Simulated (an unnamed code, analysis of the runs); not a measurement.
# Scatterers in a linear Cu chain, part 4 of 5

Aim: how strongly do single defects scatter electrons in this chain?

unnamed code; DFT PBEsol, plane waves, PAW; relaxation of a chain's period (the session's first sound run).

So far, conductance of the junction (G₀): step 5 (transmission, k-mesh 1×1×5, spin none) 0.780.

**7. Relaxing the junction, k-mesh 1×1×2, spin collinear**

This step: DFT PBEsol, plane waves, PAW; relaxation of a junction in a chain, ends held (unnamed code).

System of this step: linear Cu chain, two Cu replaced by Nb, 3 periods apart. The cell holds 13 atoms: 11 Cu and 2 Nb. Cell: a = 7.500 Å, b = 7.500 Å, c = 30.471 Å, α = 90.0°, β = 90.0°, γ = 90.0°. Regions: held atoms, 8 atoms (8 Cu); free atoms, 5 atoms (3 Cu and 2 Nb). Vacuum lies along a and b. The structure's axis is c.

5 atoms at the defect are free to relax, while 8 stay where the perfect chain has them, so that the ends still repeat as a lead.

The input, input.yaml:

```yaml
crystal:
  lattice:
    - [7.5, 0.0, 0.0]
    - [0.0, 7.5, 0.0]
    - [0.0, 0.0, 30.470799029]
  atoms:
    - { symbol: Cu, position: [0.5, 0.5, 0.0] }
    - { symbol: Cu, position: [0.5, 0.5, 0.07401487] }
    - { symbol: Cu, position: [0.5, 0.5, 0.14802974] }
    - { symbol: Cu, position: [0.5, 0.5, 0.22204461] }
    - { symbol: Cu, position: [0.5, 0.5, 0.296059481] }
    - { symbol: Nb, position: [0.5, 0.5, 0.379526023], spin: 2.0 }
    - { symbol: Cu, position: [0.5, 0.5, 0.462992565] }
    - { symbol: Cu, position: [0.5, 0.5, 0.537007435] }
    - { symbol: Nb, position: [0.5, 0.5, 0.620473977], spin: 2.0 }
    - { symbol: Cu, position: [0.5, 0.5, 0.703940519] }
    - { symbol: Cu, position: [0.5, 0.5, 0.77795539] }
    - { symbol: Cu, position: [0.5, 0.5, 0.85197026] }
    - { symbol: Cu, position: [0.5, 0.5, 0.92598513] }
magnetization:
  spin_polarized: true
kpoints:
  mp_grid: { grid: [1, 1, 2] }
scf:
  occupations: { method: fermi_dirac, width: 0.05 }
hamiltonian:
  xc: pbesol
relax:
  constraints: [{ sites: [0, 1, 2, 3, 9, 10, 11, 12] }]
  f_tol: 0.03
  max_steps: 40
```

The run is started by

```bash
$ dft run input.yaml --threads 4 --pin off --max-ram 8192MiB --backend cpu --events-out ev --progress --plain --runs-dir out
```

Numbers of over 12 decimals in the logs are rounded to 6 here.

What it wrote:

```text
[...]
Crystal: 13 atoms, lattice volume = 1713.982 Å³
Basis set: ecut = 420 eV, 33613 PW (Γ), exchange–correlation on 108×108×432 points (8 copies of the dense FFT grid, shifted against one another)
Bands: 144, of which v1, the nominal top of the filled ones, is band 118 counted from 1 (117 counted from 0)
Symmetry: 8 space group operations
k-points: 2
[...]
Starting moments: Σ|m| = 4 μB on 2 of 13 sites
[...]
SCF iter   1: F=—  HF=-81433.169729 eV  |F-HF|=—  |Δ(HF+E_count)|=         —  Δρ=2.73e-2 (↑2.73e-2 ↓2.27e-2)  dr2=4.68e1  dr2_m=1.89e-1  M=4.006 μB ∫|m|=5.188 μB  β_m=0.30  ethr=3.10e-3  ⟨swp⟩=9.8  Hψ=2687  notcnv=0  defer=1
[...]
SCF iter  28: F=-81429.972529 eV  HF=-81429.972548 eV  |F-HF|=1.92e-5  |Δ(HF+E_count)|=   1.98e-6  Δρ=1.44e-5 (↑1.44e-5 ↓8.10e-6)  dr2=2.14e-5  dr2_m=6.33e-7  M=6.208 μB ∫|m|=7.735 μB  ethr=9.57e-9  ⟨swp⟩=3.0  Hψ=1356  notcnv=0
SCF 1 converged in 28 iterations: F = -81429.972529 eV  dr2 = 2.14e-5
[...]
relax step   1: F+E_penalty+E_count = -81429.97252926 eV  Δ(F+E_penalty+E_count) = +0.000e0 eV  max|allowed force component| = 6.843e-1 eV/Å  Δτ_max = 0.0000 Å  (28 SCF iters, dr2 threshold 2.25e-5 eV, accepted)
[...]
Starting moments: Σ|m| = 4 μB on 2 of 13 sites; this step starts from the density that it was given
[...]
SCF iter   9: F=-81430.011948 eV  HF=-81430.011952 eV  |F-HF|=4.15e-6  |Δ(HF+E_count)|=   5.13e-7  Δρ=8.62e-6 (↑8.62e-6 ↓5.59e-6)  dr2=4.78e-6  dr2_m=1.63e-7  M=6.187 μB ∫|m|=7.675 μB  ethr=3.60e-9  ⟨swp⟩=2.0  Hψ=1444  notcnv=0
SCF 2 converged in 9 iterations: F = -81430.011948 eV  dr2 = 4.78e-6
relax step   2: F+E_penalty+E_count = -81430.01194763 eV  Δ(F+E_penalty+E_count) = -3.942e-2 eV  max|allowed force component| = 4.327e-1 eV/Å  Δτ_max = 0.0351 Å  (9 SCF iters, dr2 threshold 2.93e-5 eV, accepted)
SCF iter   1: F=—  HF=-81430.038517 eV  |F-HF|=—  |Δ(HF+E_count)|=         —  Δρ=1.15e-3 (↑1.15e-3 ↓7.28e-4)  dr2=6.57e-2  dr2_m=2.75e-3  M=6.140 μB ∫|m|=7.577 μB  β_m=0.30  ethr=2.26e-4  ⟨swp⟩=5.0  Hψ=1180  notcnv=0  defer=60
[...]
SCF iter  10: F=-81430.034561 eV  HF=-81430.034571 eV  |F-HF|=1.07e-5  |Δ(HF+E_count)|=   3.37e-7  Δρ=1.13e-5 (↑1.13e-5 ↓4.76e-6)  dr2=1.13e-5  dr2_m=3.39e-7  M=6.171 μB ∫|m|=7.599 μB  ethr=3.39e-9  ⟨swp⟩=2.0  Hψ=1464  notcnv=0
SCF 3 converged in 10 iterations: F = -81430.034561 eV  dr2 = 1.13e-5
[...]
relax step   3: F+E_penalty+E_count = -81430.03456059 eV  Δ(F+E_penalty+E_count) = -2.261e-2 eV  max|allowed force component| = 6.698e-2 eV/Å  Δτ_max = 0.0529 Å  (10 SCF iters, dr2 threshold 1.17e-5 eV, accepted)
SCF iter   1: F=—  HF=-81430.035625 eV  |F-HF|=—  |Δ(HF+E_count)|=         —  Δρ=1.62e-4 (↑1.62e-4 ↓1.03e-4)  dr2=1.70e-3  dr2_m=4.50e-5  M=6.163 μB ∫|m|=7.582 μB  β_m=0.65  ethr=6.22e-6  ⟨swp⟩=3.0  Hψ=1014  notcnv=0  defer=56
[...]
SCF iter   9: F=-81430.035030 eV  HF=-81430.035031 eV  |F-HF|=4.83e-8  |Δ(HF+E_count)|=   3.27e-9  Δρ=9.60e-7 (↑9.60e-7 ↓8.50e-7)  dr2=5.84e-8  dr2_m=3.76e-9  M=6.168 μB ∫|m|=7.587 μB  ethr=4.26e-11  ⟨swp⟩=2.0  Hψ=1814  notcnv=0
SCF 4 converged in 9 iterations: F = -81430.035030 eV  dr2 = 5.84e-8
relax step   4: F+E_penalty+E_count = -81430.03503048 eV  Δ(F+E_penalty+E_count) = -4.699e-4 eV  max|allowed force component| = 5.279e-3 eV/Å  Δτ_max = 0.0083 Å  (9 SCF iters, accepted)
an SCF from antiferromagnetic starting moments (0.00, 0.00, 0.00, 0.00, 0.00, -2.26, 0.00, 0.00, 2.26, 0.00, 0.00, 0.00, 0.00 Bohr magnetons, atom by atom) was not made, so that it is not known whether that order lies lower: the deck asks for what bars it, or types moments that do (magnetization.spin_polarized, in the input reference, names some of the keys), or the run goes by scf.lower_state_search: light, the default, which as a rule tries one only behind a close that has lost an order of both signs, or on which an open d or half-filled 4f shell of a PAW file has lost a moment that was set nearer to Hund's than to what is left; [rest of the remark cut]
SCF converged after 9 iterations
Magnetization: 6.1679 μB (120.5839 up, 114.4161 down)
Absolute magnetization: 7.6084 μB (∫|ρ↑−ρ↓|, with the PAW one-centre terms)
[...]
Per-site moments (μB) at R_I (Å): [(-0.047306, 0.930308), (-0.042958, 0.930308), (-0.055202, 0.930308), (-0.062336, 0.930308), (-0.062182, 0.958182), (1.803527, 1.023726), (-0.052324, 0.982034), (-0.051942, 0.982034), (1.805104, 1.024166), (-0.064404, 0.930308), (-0.065279, 0.930308), (-0.055770, 0.930308), (-0.043009, 0.930308)]
Free energy (F): -81430.035030 eV
[...]
Internal energy: -81429.812712 eV  (E = F + TS)
E sigma→0 (E₀):  -81429.923871 eV
Entropy (-TS):   -0.222318 eV (-17.101 meV/atom)
Fermi energy:    -2.756501 eV
[...]
--- Forces (eV/Å), atoms counted from 1 ---
  atom   1  Cu    -0.00000000     0.00000000     0.00178925
  atom   2  Cu    -0.00000000     0.00000000    -0.02042718
  atom   3  Cu     0.00000000     0.00000000     0.02831108
  atom   4  Cu     0.00000000     0.00000000     0.33152014
  atom   5  Cu    -0.00000000     0.00000000    -0.00527948
  atom   6  Nb    -0.00000000     0.00000000     0.00060300
  atom   7  Cu    -0.00000000     0.00000000     0.00073030
  atom   8  Cu    -0.00000000     0.00000000    -0.00120196
  atom   9  Nb    -0.00000000     0.00000000    -0.00130193
  atom  10  Cu     0.00000000     0.00000000    -0.34174086
  atom  11  Cu     0.00000000     0.00000000     0.00226784
  atom  12  Cu    -0.00000000     0.00000000    -0.01384571
  atom  13  Cu     0.00000000     0.00000000     0.01856258
  max |Σ_I F_I| component: 1.29e-5 eV/Å
--- Relaxed structure (4 steps of the walk, 4 accepted, 0 SCFs on fresh bases) ---
  F+E_penalty+E_count = -81430.03503048 eV   max|allowed force component| = 5.279e-3 eV/Å
  atoms:
    - { symbol: Cu, position: [0.5, 0.5, 0.0] }
    - { symbol: Cu, position: [0.5, 0.5, 0.07401487] }
    - { symbol: Cu, position: [0.5, 0.5, 0.14802974] }
    - { symbol: Cu, position: [0.5, 0.5, 0.222045] }
    - { symbol: Cu, position: [0.5, 0.5, 0.298277] }
    - { symbol: Nb, position: [0.5, 0.5, 0.379724] }
    - { symbol: Cu, position: [0.5, 0.5, 0.462037] }
    - { symbol: Cu, position: [0.5, 0.5, 0.540168] }
    - { symbol: Nb, position: [0.5, 0.5, 0.622458] }
    - { symbol: Cu, position: [0.5, 0.5, 0.703940519] }
    - { symbol: Cu, position: [0.5, 0.5, 0.777955] }
    - { symbol: Cu, position: [0.5, 0.5, 0.851970] }
    - { symbol: Cu, position: [0.5, 0.5, 0.925985] }
```

The job ended after 66 s (4 threads of Intel Xeon Platinum 8488C (Sapphire Rapids), shared host; peak memory 4.2 GiB; 4.1 min of CPU time).

Relaxation path:

| step | energy less that of the first step (eV) | largest force component (eV/Å) |
| --- | --- | --- |
| 1 | 0.0000 | 0.6843 |
| 2 | -0.0394 | 0.4327 |
| 3 | -0.0620 | 0.0670 |
| 4 | -0.0625 | 0.0053 |

The atoms that moved most (Å):

| atom | dx | dy | dz | length |
| --- | --- | --- | --- | --- |
| Cu8 | 0.000 | 0.000 | 0.096 | 0.096 |
| Cu5 | 0.000 | 0.000 | 0.068 | 0.068 |
| Nb9 | 0.000 | 0.000 | 0.060 | 0.060 |
| Cu7 | 0.000 | 0.000 | -0.029 | 0.029 |
| Nb6 | 0.000 | 0.000 | 0.006 | 0.006 |

This step gave:

```yaml
energy_at_zero_smearing: -81429.9239 eV
total_moment: 6.168 μB
absolute_moment: 7.608 μB
```

Site moment by atom:

| atom | site moment (μB) |
| --- | --- |
| Cu1 | -0.05 |
| Cu2 | -0.04 |
| Cu3 | -0.06 |
| Cu4 | -0.06 |
| Cu5 | -0.06 |
| Nb6 | 1.80 |
| Cu7 | -0.05 |
| Cu8 | -0.05 |
| Nb9 | 1.81 |
| Cu10 | -0.06 |
| Cu11 | -0.07 |
| Cu12 | -0.06 |
| Cu13 | -0.04 |

The largest force component on a free atom ends at 0.005 eV/Å, under the limit of 0.03. The first Nb ends nearest to Cu at 2.48 Å and Cu at 2.51 Å; its sphere holds +1.80 μB.

**8. Transmission, k-mesh 1×1×4, spin collinear**

This step: DFT PBEsol, plane waves, PAW; transmission of a junction in a chain (unnamed code).

The transmission is computed for this geometry, now with spin, unlike the transmission run before, since moments are present or seeded here.

The input, input.yaml:

```yaml
crystal:
  lattice:
    - [7.5, 0.0, 0.0]
    - [0.0, 7.5, 0.0]
    - [0.0, 0.0, 30.470799029]
  atoms:
    - { symbol: Cu, position: [0.5, 0.5, 0.0] }
    - { symbol: Cu, position: [0.5, 0.5, 0.07401487] }
    - { symbol: Cu, position: [0.5, 0.5, 0.14802974] }
    - { symbol: Cu, position: [0.5, 0.5, 0.22204461] }
    - { symbol: Cu, position: [0.5, 0.5, 0.2982771091], spin: -0.06 }
    - { symbol: Nb, position: [0.5, 0.5, 0.3797242298], spin: 1.8 }
    - { symbol: Cu, position: [0.5, 0.5, 0.4620374909], spin: -0.05 }
    - { symbol: Cu, position: [0.5, 0.5, 0.5401676872], spin: -0.05 }
    - { symbol: Nb, position: [0.5, 0.5, 0.6224583602], spin: 1.81 }
    - { symbol: Cu, position: [0.5, 0.5, 0.703940519] }
    - { symbol: Cu, position: [0.5, 0.5, 0.77795539] }
    - { symbol: Cu, position: [0.5, 0.5, 0.85197026] }
    - { symbol: Cu, position: [0.5, 0.5, 0.92598513] }
magnetization:
  spin_polarized: true
kpoints:
  mp_grid: { grid: [1, 1, 4] }
scf:
  occupations: { method: fermi_dirac, width: 0.05 }
hamiltonian:
  xc: pbesol
output:
  transmission:
    e_range: [-2, 2]
    de: 0.035
    kmesh: [1, 1]
    reduced_basis: true
    leads: [[12, 0]]
  dos: { projected: true, e_range: [-4, 3] }
  write_potential: true
  write_density: true
  volumetric_format: npy
```

What it wrote:

```text
[...]
Crystal: 13 atoms, lattice volume = 1713.982 Å³
Basis set: ecut = 420 eV, 33613 PW (Γ)
Bands: 144, of which v1, the nominal top of the filled ones, is band 118 counted from 1 (117 counted from 0)
Symmetry: 8 space group operations
[...]
k-points: 3 of 4 (time reversal used)
[...]
Starting moments: Σ|m| = 3.77 μB on 5 of 13 sites
[...]
SCF iter   1: F=—  HF=-81433.495963 eV  |F-HF|=—  |Δ(HF+E_count)|=         —  Δρ=2.89e-2 (↑2.89e-2 ↓2.36e-2)  dr2=5.09e1  dr2_m=2.70e-1  M=3.888 μB ∫|m|=5.146 μB  β_m=0.30  ethr=3.10e-3  ⟨swp⟩=9.0  Hψ=3969  notcnv=0  defer=1
[...]
SCF iter  37: F=-81430.014265 eV  HF=-81430.014265 eV  |F-HF|=5.09e-8  |Δ(HF+E_count)|=  3.49e-10  Δρ=6.37e-7 (↑6.37e-7 ↓1.44e-7)  dr2=5.41e-8  dr2_m=1.63e-9  M=6.471 μB ∫|m|=7.639 μB  ethr=1.08e-11  ⟨swp⟩=9.2  Hψ=2945  notcnv=0
SCF 1 converged in 37 iterations: F = -81430.014265 eV  dr2 = 5.41e-8
[...]
transmission: 76 of 456 steps passed
transmission: 114 of 456 steps passed
[...]
transmission: 456 of 456 steps passed
Symmetry: 2 space group operations
[...]
SCF iter   4: F=—  HF=-81430.014772 eV  |F-HF|=—  |Δ(HF+E_count)|=   2.53e-1  Δρ=3.94e-4 (↑3.94e-4 ↓1.09e-4)  dr2=1.89e-2  dr2_m=4.15e-4  M=6.494 μB ∫|m|=7.657 μB  ethr=4.26e-7  ⟨swp⟩=1.0  Hψ=2394  notcnv=0
an SCF along what the orbitals of the run's state read of its open shells (or to have them read: on a GPU, or by another smearing), with 6 of the crystal's symmetry operations given up, reached no lower state that the run goes on to. This is no proof of a minimum
[...]
SCF iter   3: F=—  HF=-81430.014996 eV  |F-HF|=—  |Δ(HF+E_count)|=   1.68e-1  Δρ=5.48e-4 (↑5.48e-4 ↓1.96e-4)  dr2=4.55e-2  dr2_m=6.67e-4  M=6.518 μB ∫|m|=7.678 μB  ethr=4.26e-7  ⟨swp⟩=1.5  Hψ=2275  notcnv=0
[...]
SCF converged after 37 iterations
Magnetization: 6.4710 μB (120.7355 up, 114.2645 down)
Absolute magnetization: 7.6584 μB (∫|ρ↑−ρ↓|, with the PAW one-centre terms)
[...]
Per-site moments (μB) at R_I (Å): [(-0.037844, 0.930308), (-0.026238, 0.930308), (-0.047285, 0.930308), (-0.054704, 0.930308), (-0.059444, 0.958182), (1.809167, 1.023726), (-0.049664, 0.982034), (-0.049196, 0.982034), (1.810758, 1.024166), (-0.062144, 0.930308), (-0.058256, 0.930308), (-0.048093, 0.930308), (-0.026601, 0.930308)]
Free energy (F): -81430.014265 eV
[...]
Internal energy: -81429.770881 eV  (E = F + TS)
E sigma→0 (E₀):  -81429.892573 eV
Entropy (-TS):   -0.243384 eV (-18.722 meV/atom)
Fermi energy:    -2.759617 eV
[...]
--- Band table (eV; the first three rows and the last of 6) ---
  k-point 0 ↑: bands = [... 114 lower, -2.9039, -2.8881, -2.8868, -2.8867, -2.8387, -2.8375, -2.7421, -2.7421, ... 22 higher]
  k-point 1 ↑: bands = [... 114 lower, -2.9109, -2.8881, -2.8868, -2.8837, -2.8387, -2.8375, -2.8220, -2.7360, ... 22 higher]
  k-point 2 ↑: bands = [... 114 lower, -2.9176, -2.9151, -2.8881, -2.8868, -2.8815, -2.8387, -2.8375, -2.7303, ... 22 higher]
  k-point 2 ↓: bands = [... 114 lower, -2.8740, -1.7371, -1.6003, -1.6003, -1.5501, -1.3950, -1.3950, -0.9587, ... 22 higher]
--- Transmission ---
  basis      : 497 plane waves across, 38 finite elements along
  points     : 1, standing for a mesh of 1 x 1
[...]
filled         : 24.2 meV over the level at which it is neutral
    channels       : 1.000000e0 up, 1.000000e0 down
[...]
junction   : crystal 0 to crystal 0, -0.43 to 27.79 Å
    transmission   : 9.187975e-1 up, 7.599733e-1 down
    error estimate : 2.774763e-5 up, 3.834655e-5 down from the reduction of the transverse basis, at the most 1.102379e-3 at -0.145000 eV
    conductance    : 1.1619e14 S/m² at 300 K (1.1821e14 on every other energy)
[...]
resistance     : 2.8974e-3 Ω µm² beyond half of each lead's own
```

The job ended after 4.7 min (4 threads; peak memory 5 GiB; 17 min of CPU time).

This step gave:

- energy at zero smearing: -81429.8926 eV
- total moment: 6.471 μB
- absolute moment: 7.658 μB
- transmission at the energy nearest the Fermi level, spin up: 0.9188
- transmission at the energy nearest the Fermi level, spin down: 0.7600
- channels at the energy nearest the Fermi level, spin up: 1
- channels at the energy nearest the Fermi level, spin down: 1
- step of the lead's Hamiltonian: 48.2 meV
- conductance of the junction: 0.8435 G₀

The transmission by energy, zero at the Fermi level:

| energy (eV) | spin up | spin down |
| --- | --- | --- |
| -2.000 | 0.517 | 0.985 |
| -1.790 | 0.0176 | 0.0319 |
| -1.685 | 0.904 | 0.00171 |
| -1.615 | 0.298 | 0.00248 |
| -1.475 | 0.978 | 0.885 |
| -1.405 | 0.595 | 0.947 |
| -1.195 | 0.227 | 0.113 |
| -0.985 | 0.998 | 0.653 |
| -0.810 | 0.963 | 0.941 |
| -0.705 | 0.932 | 0.999 |
| -0.600 | 0.942 | 0.971 |
| -0.390 | 0.994 | 0.887 |
| -0.215 | 1.00 | 0.822 |
| -0.145 | 1.07 | 0.800 |
| -0.005 | 0.919 | 0.760 |
| 0.205 | 0.904 | 0.738 |
| 0.415 | 0.911 | 0.746 |
| 0.590 | 0.922 | 0.767 |
| 0.800 | 0.939 | 0.802 |
| 1.010 | 0.954 | 0.844 |
| 1.185 | 0.965 | 0.882 |
| 1.395 | 0.977 | 0.926 |
| 1.605 | 0.987 | 0.969 |
| 1.745 | 0.993 | 1.000 |
| 1.815 | 0.995 | 0.594 |

Table of open channels of the lead by energy, zero at the Fermi level:

| energy (eV) | spin up | spin down |
| --- | --- | --- |
| -2.00 | 1 | 1 |
| -1.90 | 1 | 1 |
| -1.79 | 3 | 3 |
| -1.69 | 3 | 3 |
| -1.58 | 3 | 3 |
| -1.48 | 3 | 3 |
| -1.37 | 3 | 3 |
| -1.23 | 3 | 3 |
| -1.12 | 4 | 4 |
| -1.02 | 4 | 4 |
| -0.92 | 4 | 6 |
| -0.81 | 6 | 6 |
| -0.70 | 6 | 6 |
| -0.60 | 6 | 6 |
| -0.49 | 6 | 4 |
| -0.39 | 4 | 4 |
| -0.28 | 4 | 4 |
| -0.18 | 4 | 4 |
| -0.07 | 3 | 1 |
| -0.01 | 1 | 1 |
| 0.07 | 1 | 1 |
| 0.17 | 1 | 1 |
| 0.28 | 1 | 1 |
| 0.38 | 1 | 1 |
| 0.48 | 1 | 1 |
| 0.59 | 1 | 1 |
| 0.69 | 1 | 1 |
| 0.80 | 1 | 1 |
| 0.91 | 1 | 1 |
| 1.01 | 1 | 1 |
| 1.11 | 1 | 1 |
| 1.22 | 1 | 1 |
| 1.36 | 1 | 1 |
| 1.47 | 1 | 1 |
| 1.57 | 1 | 1 |
| 1.68 | 1 | 1 |
| 1.78 | 1 | 1 |
| 1.89 | 1 | 1 |
| 1.99 | 1 | 1 |

Projected DOS an atom over height of the atomic layer and energy from the Fermi level. Layers: Cu Cu Cu Cu Cu Nb Cu Cu Nb Cu Cu Cu Cu (hydrogen named only where alone); broadened by a Gaussian of 0.15 eV, since few k-points sample the long cell.

Values in states/eV, 22 rows by 13 columns, each cell a mean:
```
 0.1  0.2  0.2  0.1  0.2  3.4  0.2  0.2  3.4  0.2  0.1  0.2  0.2
 0.1  0.2  0.2  0.1  0.2  2.9  0.2  0.2  2.9  0.2  0.1  0.2  0.2
 0.3  0.1  0.2  0.3  0.1  0.6  0.2  0.2  0.6  0.1  0.3  0.2  0.1
 0.4  0.2  0.3  0.3  0.1  0.3  0.2  0.2  0.3  0.1  0.3  0.2  0.2
 0.3  0.2  0.3  0.3  0.3  1.3  0.3  0.3  1.4  0.3  0.3  0.3  0.2
 1.1  1.3  0.7  0.6  0.7  5.9  0.6  0.6  5.9  0.7  0.6  0.7  1.3
 4.4  4.0  2.8  1.2  0.6  8.4  0.5  0.5  8.4  0.6  1.1  2.6  3.9
 6.3  6.0  7.5  2.7  0.4  2.5  0.4  0.4  2.5  0.4  2.2  7.1  6.2
 9.5  8.4 10.7  6.1  0.4  0.5  0.4  0.4  0.5  0.4  4.8 10.9  8.5
 8.4  8.1  7.4 12.1  0.6  0.4  0.5  0.4  0.5  0.7 11.2  7.8  7.9
 3.2  5.1  3.1  8.2  0.8  0.4  0.5  0.6  0.4  0.8  9.6  3.2  5.0
 2.5  2.5  2.2  4.3  2.7  0.5  2.2  2.2  0.4  2.4  4.7  2.0  2.7
 2.7  3.1  3.7  3.0  9.7  0.7  9.6  9.6  0.7  9.0  3.3  3.6  3.0
 2.5  2.5  2.4  1.3  9.2  0.9 13.0 12.9  1.0  9.9  1.5  2.5  2.5
 1.0  0.5  0.7  0.8  3.6  0.6  5.2  5.2  0.6  3.0  0.8  0.7  0.5
 0.3  0.2  0.4  1.1  7.4  0.8  3.6  3.6  0.7  6.4  1.2  0.4  0.2
 0.1  0.5  0.7  0.5  4.2  0.7  4.1  4.1  0.7  5.6  0.9  0.7  0.5
 0.3  0.5  0.5  0.2  0.8  0.2  0.9  1.0  0.2  1.0  0.2  0.5  0.5
 0.9  0.7  0.3  0.4  0.7  0.1  0.4  0.5  0.1  0.5  0.3  0.3  0.8
 0.7  0.7  0.7  0.7  0.8  0.2  0.7  0.8  0.2  0.6  0.6  0.5  0.6
 0.3  0.3  0.5  0.7  1.1  0.5  0.8  0.7  0.4  1.2  0.9  0.5  0.3
 0.1  0.1  0.2  0.4  0.9  0.7  1.1  1.1  0.8  1.4  0.7  0.3  0.1
```
Columns: height of the atomic layer (Å) from 0 to 28.2 (not evenly spaced); rows upwards: energy from the Fermi level (eV) from -3.98 to 1.47.

Site moment by atom:

| atom | site moment (μB) |
| --- | --- |
| Cu1 | -0.04 |
| Cu2 | -0.03 |
| Cu3 | -0.05 |
| Cu4 | -0.05 |
| Cu5 | -0.06 |
| Nb6 | 1.81 |
| Cu7 | -0.05 |
| Cu8 | -0.05 |
| Nb9 | 1.81 |
| Cu10 | -0.06 |
| Cu11 | -0.06 |
| Cu12 | -0.05 |
| Cu13 | -0.03 |

The conductance is 0.844 G₀, with 1 spin-up and 1 spin-down channels open in the lead. The lead's Hamiltonian steps by 48.2 meV, which the program calls too much for a lead. The largest term of the program's error estimate is 6 %.

**9. Conductance and thermopower from T(E)**

This step: Landauer integrals over the computed T(E), interpolated linearly between its energies (analysis of the runs above).

Numbers from this step:

```
conductance at 300 K, interpolated from T(E) : 0.8434 G₀
thermopower at 300 K                         : 2.422 μV/K
Lorenz number over L0                        : 1.009
spin polarisation of the transmission        : 9.492 %
```

T(E) held rigid; rough near sharp steps of T(E). Table of conductance at 300 K by shift of the leads' level:

| shift of the leads' level (eV) | conductance at 300 K (G₀) |
| --- | --- |
| -1.6 | 0.219 |
| -1.4 | 0.713 |
| -1.2 | 0.239 |
| -1.0 | 0.796 |
| -0.8 | 0.950 |
| -0.6 | 0.957 |
| -0.4 | 0.941 |
| -0.2 | 0.918 |
| 0.0 | 0.843 |
| 0.2 | 0.822 |
| 0.4 | 0.828 |
| 0.6 | 0.846 |
| 0.8 | 0.870 |
| 1.0 | 0.898 |
| 1.2 | 0.925 |
| 1.4 | 0.952 |
| 1.6 | 0.978 |

T(E) held rigid; rough near sharp steps of T(E). The thermopower at 300 K by shift of the leads' level:

| shift of the leads' level (eV) | thermopower at 300 K (μV/K) |
| --- | --- |
| -1.65 | 8.72 |
| -1.55 | -84.1 |
| -1.40 | 25.9 |
| -1.30 | 55.4 |
| -1.20 | -27.6 |
| -1.10 | -46.1 |
| -0.95 | -8.86 |
| -0.85 | -4.02 |
| -0.75 | -0.985 |
| -0.65 | 0.493 |
| -0.50 | 0.541 |
| -0.40 | 0.923 |
| -0.30 | 1.18 |
| -0.15 | 2.80 |
| -0.05 | 3.38 |
| 0.05 | 1.43 |
| 0.15 | 0.463 |
| 0.30 | -0.282 |
| 0.40 | -0.597 |
| 0.50 | -0.811 |
| 0.65 | -1.00 |
| 0.75 | -1.08 |
| 0.85 | -1.12 |
| 0.95 | -1.13 |
| 1.10 | -1.12 |
| 1.20 | -1.09 |
| 1.30 | -1.05 |
| 1.40 | -0.998 |
| 1.55 | -0.947 |
| 1.65 | -0.478 |

The two levels move by half the bias each and T(E) is held rigid. Current from the zero-bias T(E) against bias:

| bias (V) | current from the zero-bias T(E) (μA) |
| --- | --- |
| 0.000 | 0 |
| 0.100 | 6.54 |
| 0.200 | 13.1 |
| 0.300 | 19.8 |
| 0.400 | 26.5 |
| 0.500 | 33.3 |
| 0.600 | 40.0 |
| 0.700 | 46.8 |
| 0.800 | 53.7 |
| 0.900 | 60.5 |
| 1.000 | 67.4 |
| 1.100 | 74.4 |
| 1.200 | 81.3 |
| 1.300 | 88.3 |
| 1.400 | 95.4 |
| 1.500 | 102 |
| 1.600 | 109 |
| 1.700 | 117 |
| 1.800 | 123 |
| 1.900 | 130 |
| 2.000 | 137 |

The thermopower is 2.42 μV/K. The Lorenz ratio is 1.01, where the Wiedemann-Franz law gives 1. Moving the level by up to 0.1 eV either way gives 0.84 to 4.2 μV/K.

(Part 4 of 5 ends here.)

[Logs are printed without paths, hosts, clocks, repeated set-up lines and the standing remarks that a program may print on its own settings, such as how far it seeks lower states.]

[Hosts, paths, dates, database ids (printed as entryN), source tags and the programs' standing remarks are cut or masked in the printed files.]
